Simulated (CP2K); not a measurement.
# Inner-shell spectrum of 3-acetylthiophene, part 2 of 3

Wanted: line positions and strengths at the C K edge of 3-acetylthiophene.

CP2K 2026.2; core excitations of 3-acetylthiophene by linear-response TDDFT with core-valence separation.

So far. Step 2 (Geometry): The optimisation converged. Bond lengths (Å): C1–C2 1.516, C2–O3 1.233, C2–C4 1.484, C4–C5 1.431, C4–C8 1.387, C5–C6 1.370, C6–S7 1.727, S7–C8 1.708, C–H 1.085 to 1.100.

### Step 3. C K edge, PBEh(45%), aug-cc-pVDZ (continued)

Level of this step: core excitations by linear-response TDDFT with core-valence separation, all-electron GAPW, PBEh(45%) (CP2K).

242 basis functions. The leading line of an atom is its first one with 35 % of the strongest within 2.5 eV of its lowest line over the strength cut. The first lines with a strength over 0.0015, states within 0.01 eV together:

```
                     atom  energy (eV)  states  strength, one atom
 C1 (bonded to C and 3 H)       283.92       1              0.0063
                                284.77       1              0.0240
                                284.89       1              0.0196
                                285.56       1              0.0044
                                285.61       1              0.0021
                                286.11       1              0.0062
                                286.24       1              0.0059
 C2 (bonded to 2 C and O)       281.85       1              0.0643
                                286.45       1              0.0048
                                287.82       1              0.0019
                                288.09       1              0.0041
                                288.29       1              0.0056
                                288.81       1              0.0021
                                289.03       1              0.0063
       C4 (bonded to 3 C)       281.41       1              0.0289
                                283.75       1              0.0027
                                284.85       1              0.0307
                                285.22       1              0.0051
                                286.18       1              0.0016
                                286.46       1              0.0021
                                286.49       1              0.0015
 C5 (bonded to 2 C and H)       281.52       1              0.0517
                                284.79       1              0.0061
                                284.96       1              0.0042
                                285.41       1              0.0048
                                285.97       1              0.0025
                                286.21       1              0.0047
                                286.23       1              0.0029
C6 (bonded to C, S and H)       281.92       1              0.0498
                                284.30       1              0.0336
                                285.14       1              0.0140
                                285.96       1              0.0045
                                287.29       1              0.0022
                                287.65       1              0.0018
                                287.75       1              0.0065
C8 (bonded to C, S and H)       281.42       1              0.0502
                                284.68       1              0.0307
                                285.30       1              0.0149
                                286.27       1              0.0044
                                286.46       1              0.0025
                                286.61       1              0.0021
                                286.73       1              0.0019
```

On this uncorrected scale the thresholds (GW2X ionisation energy less its shift, from the run below) lie at C1 286.1, C2 288.7, C4 286.6, C5 286.4, C6 287.1 and C8 287.4 eV; lines above them are discretised continuum.

Broadened with Gaussians of full width 0.5 eV, alike atoms added (oscillator strength per eV; rows of zeros left out):

```
E (eV)    sum     C1     C2     C4
280.75  0.001  0.000  0.000  0.000
281.00  0.027  0.000  0.000  0.009
281.25  0.155  0.000  0.002  0.041
281.50  0.277  0.000  0.031  0.049
281.75  0.273  0.000  0.107  0.015
282.00  0.193  0.000  0.095  0.001
282.25  0.050  0.000  0.021  0.000
282.50  0.004  0.000  0.001  0.000
282.75  0.001  0.000  0.000  0.000
283.50  0.004  0.002  0.000  0.003
283.75  0.017  0.009  0.000  0.005
284.00  0.039  0.011  0.000  0.003
284.25  0.079  0.006  0.000  0.001
284.50  0.130  0.027  0.000  0.015
284.75  0.211  0.075  0.000  0.053
285.00  0.178  0.058  0.000  0.052
285.25  0.102  0.017  0.000  0.021
285.50  0.054  0.013  0.000  0.006
285.75  0.036  0.013  0.000  0.004
286.00  0.058  0.020  0.001  0.006
286.25  0.074  0.023  0.006  0.008
286.50  0.058  0.011  0.009  0.008
286.75  0.038  0.009  0.004  0.004
287.00  0.043  0.020  0.001  0.003
287.25  0.080  0.047  0.001  0.004
287.50  0.099  0.052  0.001  0.011
287.75  0.102  0.031  0.006  0.025
288.00  0.091  0.018  0.014  0.020
288.25  0.073  0.013  0.019  0.007
288.50  0.059  0.013  0.013  0.007
288.75  0.062  0.008  0.013  0.018
289.00  0.064  0.004  0.017  0.024
```

### Step 4. GW2X correction, C K edge

Changed: GW2X switched on. The orbitals of the earlier run with this functional and basis are copied in, so most of the SCF is skipped.

File run.inp:

```
&GLOBAL
  PROJECT mol
  RUN_TYPE ENERGY
  PRINT_LEVEL LOW
  PREFERRED_DIAG_LIBRARY SCALAPACK
&END GLOBAL
&FORCE_EVAL
  &DFT
    BASIS_SET_FILE_NAME EMSL_BASIS_SETS
    POTENTIAL_FILE_NAME POTENTIAL
    AUTO_BASIS RI_XAS MEDIUM
    CHARGE 0
    &MGRID
      CUTOFF 300
      REL_CUTOFF 50
      NGRIDS 5
    &END MGRID
    &QS
      METHOD GAPW
    &END QS
    &POISSON
      PERIODIC NONE
      PSOLVER WAVELET
    &END POISSON
    &SCF
      SCF_GUESS RESTART
      EPS_SCF 1.0E-07
      MAX_SCF 60
    &END SCF
    &XC
      &XC_FUNCTIONAL
        &HYB_GGA_XC_PBEH
          _BETA 0.45
        &END HYB_GGA_XC_PBEH
      &END XC_FUNCTIONAL
      &HF
        FRACTION 0.45
        &MEMORY
          MAX_MEMORY 4800
        &END MEMORY
      &END HF
    &END XC
    &XAS_TDP
      &DONOR_STATES
        DEFINE_EXCITED BY_INDEX
        ATOM_LIST 1 2 4 5 6 8
        STATE_TYPES 1s 1s 1s 1s 1s 1s
        N_SEARCH 12
        LOCALIZE
      &END DONOR_STATES
      TAMM_DANCOFF T
      N_EXCITED 30
      GRID C 150 200
      &KERNEL
        RI_REGION 3
        &XC_FUNCTIONAL
          &HYB_GGA_XC_PBEH
            _BETA 0.45
          &END HYB_GGA_XC_PBEH
        &END XC_FUNCTIONAL
        &EXACT_EXCHANGE
          FRACTION 0.45
        &END EXACT_EXCHANGE
      &END KERNEL
      &GW2X
      &END GW2X
    &END XAS_TDP
    &LOCALIZE
    &END LOCALIZE
  &END DFT
  &SUBSYS
    &CELL
      ABC 15 15 15
      PERIODIC NONE
    &END CELL
    &TOPOLOGY
      &CENTER_COORDINATES
      &END CENTER_COORDINATES
    &END TOPOLOGY
    &COORD
      C    -2.257364    0.215288   -0.154314
      C    -1.084276   -0.638327    0.286224
      O    -1.261777   -1.738771    0.814107
      C     0.288501   -0.118932    0.065915
      C     1.463499   -0.840100    0.450141
      C     2.618905   -0.170061    0.143515
      S     2.288342    1.345228   -0.615179
      C     0.600730    1.095008   -0.527820
      H    -3.188180   -0.306386    0.087345
      H    -2.215209    0.406975   -1.236328
      H    -2.241037    1.191327    0.351825
      H     1.421049   -1.812952    0.933180
      H     3.646507   -0.474562    0.316972
      H    -0.079690    1.846267   -0.915583
    &END COORD
    &KIND C
      BASIS_SET aug-cc-pVDZ
      POTENTIAL ALL
    &END KIND
    &KIND O
      BASIS_SET aug-cc-pVDZ
      POTENTIAL ALL
    &END KIND
    &KIND S
      BASIS_SET aug-cc-pVDZ
      POTENTIAL ALL
    &END KIND
    &KIND H
      BASIS_SET aug-cc-pVDZ
      POTENTIAL ALL
    &END KIND
  &END SUBSYS
&END FORCE_EVAL
```

The run is started by

```sh
OMP_NUM_THREADS=2 cp2k.psmp -i run.inp -o run.out
```

Numbers of over 12 decimals in the logs are rounded to 6 here.

Output:

```text
 [... SCF ...]
 Total energy:                                              -705.253306
 [...]
  # Start of calculations for donor state of type 1s for atom   5 of kind C
    The following localized MO(s) have been associated with the donor state(s)
    based on the overlap with the components of a minimal STO basis:
                                             Spin   MO index     overlap(sum)
                                                1          7          0.97199
    The next best overlap for spin 1 is 0.00000 for MO with index    1
    Mulliken population analysis retricted to the associated MO(s) yields:
                                                  Spin  MO index     charge
                                                     1         7      0.970
    - GW2X correction for donor MO with spin  1 and MO index    7:
                             iteration                convergence (eV)
                                     1                       11.175523
                                     2                        2.088993
                                     3                        0.028661
                                     4                        0.000005
      Final GW2X shift for this donor MO (eV):   5.811554
    Calculations done:
    First singlet XAS excitation energy (eV):                287.335321
    Ionization potentials for XPS (GW2X):                    292.256092
  # Start of calculations for donor state of type 1s for atom   8 of kind C
    The following localized MO(s) have been associated with the donor state(s)
    based on the overlap with the components of a minimal STO basis:
                                             Spin   MO index     overlap(sum)
                                                1          4          0.97437
    The next best overlap for spin 1 is 0.00000 for MO with index    1
    Mulliken population analysis retricted to the associated MO(s) yields:
                                                  Spin  MO index     charge
                                                     1         4      0.972
    - GW2X correction for donor MO with spin  1 and MO index    4:
                             iteration                convergence (eV)
[...]
Final GW2X shift for this donor MO (eV):   5.162723
    Calculations done:
    First singlet XAS excitation energy (eV):                286.582075
    Ionization potentials for XPS (GW2X):                    292.563950
  # Computing the RI 3-center Exchange integrals for batch    2(/   3) of 2 atoms of kind: C
  # Start of calculations for donor state of type 1s for atom   4 of kind C
    The following localized MO(s) have been associated with the donor state(s)
    based on the overlap with the components of a minimal STO basis:
                                             Spin   MO index     overlap(sum)
[...]
The following localized MO(s) have been associated with the donor state(s)
    based on the overlap with the components of a minimal STO basis:
                                             Spin   MO index     overlap(sum)
[...]
The next best overlap for spin 1 is 0.00000 for MO with index    1
    Mulliken population analysis retricted to the associated MO(s) yields:
                                                  Spin  MO index     charge
[...]
- GW2X correction for donor MO with spin  1 and MO index    5:
                             iteration                convergence (eV)
[...]
Final GW2X shift for this donor MO (eV):   5.306926
    Calculations done:
    First singlet XAS excitation energy (eV):                287.229388
    Ionization potentials for XPS (GW2X):                    292.420875
  # Computing the RI 3-center Exchange integrals for batch    3(/   3) of 2 atoms of kind: C
  # Start of calculations for donor state of type 1s for atom   1 of kind C
    The following localized MO(s) have been associated with the donor state(s)
    based on the overlap with the components of a minimal STO basis:
                                             Spin   MO index     overlap(sum)
[...]
The next best overlap for spin 1 is 0.00000 for MO with index    1
    Mulliken population analysis retricted to the associated MO(s) yields:
                                                  Spin  MO index     charge
[...]
- GW2X correction for donor MO with spin  1 and MO index    8:
                             iteration                convergence (eV)
[...]
Final GW2X shift for this donor MO (eV):   6.378476
    Calculations done:
    First singlet XAS excitation energy (eV):                288.733778
    Ionization potentials for XPS (GW2X):                    292.504588
  # Start of calculations for donor state of type 1s for atom   2 of kind C
    The following localized MO(s) have been associated with the donor state(s)
    based on the overlap with the components of a minimal STO basis:
                                             Spin   MO index     overlap(sum)
                                                1          3          0.99352
    The next best overlap for spin 1 is 0.00000 for MO with index    1
    Mulliken population analysis retricted to the associated MO(s) yields:
                                                  Spin  MO index     charge
                                                     1         3      0.993
    - GW2X correction for donor MO with spin  1 and MO index    3:
                             iteration                convergence (eV)
[...]
3                        0.013734
                                     4                        0.000001
      Final GW2X shift for this donor MO (eV):   6.223764
    Calculations done:
    First singlet XAS excitation energy (eV):                288.076254
    Ionization potentials for XPS (GW2X):                    294.925712
  !===========================================================================!
  !     End of TDDFPT driven X-rays absorption spectroscopy calculations      !
  !===========================================================================!
 ENERGY| Total FORCE_EVAL ( QS ) energy [hartree]           -703.099590
```

Run time: 64 s. Hardware: 2 threads of Arm Neoverse V2, shared host; peak memory 3.7 GiB.

The closing ENERGY line (-703.100 Ha) differs from the SCF total energy (-705.253 Ha); it is printed after the GW2X step and isn't used here.

Against PBEh(45%) in aug-cc-pVDZ, the leading lines move by +6.38 eV (C1, to 291.15), +6.23 eV (C2, to 288.08), +5.33 eV (C4, to 286.74), +5.81 eV (C5, to 287.33), +5.31 eV (C6, to 287.23) and +5.16 eV (C8, to 286.58).

| atom | GW2X shift (eV) | core ionisation energy (eV) | leading line (eV) | term value (eV) |
| --- | --- | --- | --- | --- |
| C1 | 6.38 | 292.50 | 291.15 | 1.35 |
| C2 | 6.22 | 294.93 | 288.08 | 6.85 |
| C4 | 5.34 | 291.97 | 286.74 | 5.23 |
| C5 | 5.81 | 292.26 | 287.33 | 4.93 |
| C6 | 5.31 | 292.42 | 287.23 | 5.19 |
| C8 | 5.16 | 292.56 | 286.58 | 5.98 |

### Step 5. Another basis, C K edge

Changed: basis from aug-cc-pVDZ to 6-31G*.

File run.inp:

```
&GLOBAL
  PROJECT mol
  RUN_TYPE ENERGY
  PRINT_LEVEL LOW
  PREFERRED_DIAG_LIBRARY SCALAPACK
&END GLOBAL
&FORCE_EVAL
  &DFT
    BASIS_SET_FILE_NAME EMSL_BASIS_SETS
    POTENTIAL_FILE_NAME POTENTIAL
    AUTO_BASIS RI_XAS MEDIUM
    CHARGE 0
    &MGRID
      CUTOFF 300
      REL_CUTOFF 50
      NGRIDS 5
    &END MGRID
    &QS
      METHOD GAPW
    &END QS
    &POISSON
      PERIODIC NONE
      PSOLVER WAVELET
    &END POISSON
    &SCF
      SCF_GUESS ATOMIC
      EPS_SCF 1.0E-07
      MAX_SCF 60
    &END SCF
    &XC
      &XC_FUNCTIONAL
        &HYB_GGA_XC_PBEH
          _BETA 0.45
        &END HYB_GGA_XC_PBEH
      &END XC_FUNCTIONAL
      &HF
        FRACTION 0.45
        &MEMORY
          MAX_MEMORY 4800
        &END MEMORY
      &END HF
    &END XC
    &XAS_TDP
      &DONOR_STATES
        DEFINE_EXCITED BY_INDEX
        ATOM_LIST 1 2 4 5 6 8
        STATE_TYPES 1s 1s 1s 1s 1s 1s
        N_SEARCH 12
        LOCALIZE
      &END DONOR_STATES
      TAMM_DANCOFF T
      N_EXCITED 30
      GRID C 150 200
      &KERNEL
        RI_REGION 3
        &XC_FUNCTIONAL
          &HYB_GGA_XC_PBEH
            _BETA 0.45
          &END HYB_GGA_XC_PBEH
        &END XC_FUNCTIONAL
        &EXACT_EXCHANGE
          FRACTION 0.45
        &END EXACT_EXCHANGE
      &END KERNEL
    &END XAS_TDP
    &LOCALIZE
    &END LOCALIZE
  &END DFT
  &SUBSYS
    &CELL
      ABC 15 15 15
      PERIODIC NONE
    &END CELL
    &TOPOLOGY
      &CENTER_COORDINATES
      &END CENTER_COORDINATES
    &END TOPOLOGY
    &COORD
      C    -2.257364    0.215288   -0.154314
      C    -1.084276   -0.638327    0.286224
      O    -1.261777   -1.738771    0.814107
      C     0.288501   -0.118932    0.065915
      C     1.463499   -0.840100    0.450141
      C     2.618905   -0.170061    0.143515
      S     2.288342    1.345228   -0.615179
      C     0.600730    1.095008   -0.527820
      H    -3.188180   -0.306386    0.087345
      H    -2.215209    0.406975   -1.236328
      H    -2.241037    1.191327    0.351825
      H     1.421049   -1.812952    0.933180
      H     3.646507   -0.474562    0.316972
      H    -0.079690    1.846267   -0.915583
    &END COORD
    &KIND C
      BASIS_SET 6-31G*
      POTENTIAL ALL
    &END KIND
    &KIND O
      BASIS_SET 6-31G*
      POTENTIAL ALL
    &END KIND
    &KIND S
      BASIS_SET 6-31G*
      POTENTIAL ALL
    &END KIND
    &KIND H
      BASIS_SET 6-31G*
      POTENTIAL ALL
    &END KIND
  &END SUBSYS
&END FORCE_EVAL
```

Output:

```text
 [... SCF ...]
 Total energy:                                              -705.185691
 [...]
  # Start of calculations for donor state of type 1s for atom   5 of kind C
    The following localized MO(s) have been associated with the donor state(s)
    based on the overlap with the components of a minimal STO basis:
                                             Spin   MO index     overlap(sum)
                                                1          7          0.99761
[...]
Mulliken population analysis retricted to the associated MO(s) yields:
                                                  Spin  MO index     charge
                                                     1         3      1.000
    Calculations done:
    First singlet XAS excitation energy (eV):                281.891368
  !===========================================================================!
  !     End of TDDFPT driven X-rays absorption spectroscopy calculations      !
  !===========================================================================!
 ENERGY| Total FORCE_EVAL ( QS ) energy [hartree]           -705.185691
```

Wall time 63 s (2 threads); peak memory 1.8 GiB.

(Continued in part 3 of 3.)

[Banner, clock and machine lines of the logs are left out without a mark of their own.]

[Logs are printed without paths, hosts, clocks, repeated set-up lines and the standing remarks that a program may print on its own settings, such as how far it seeks lower states.]

[Hosts, paths, dates, database ids (printed as entryN), source tags and the programs' standing remarks are cut or masked in the printed files.]
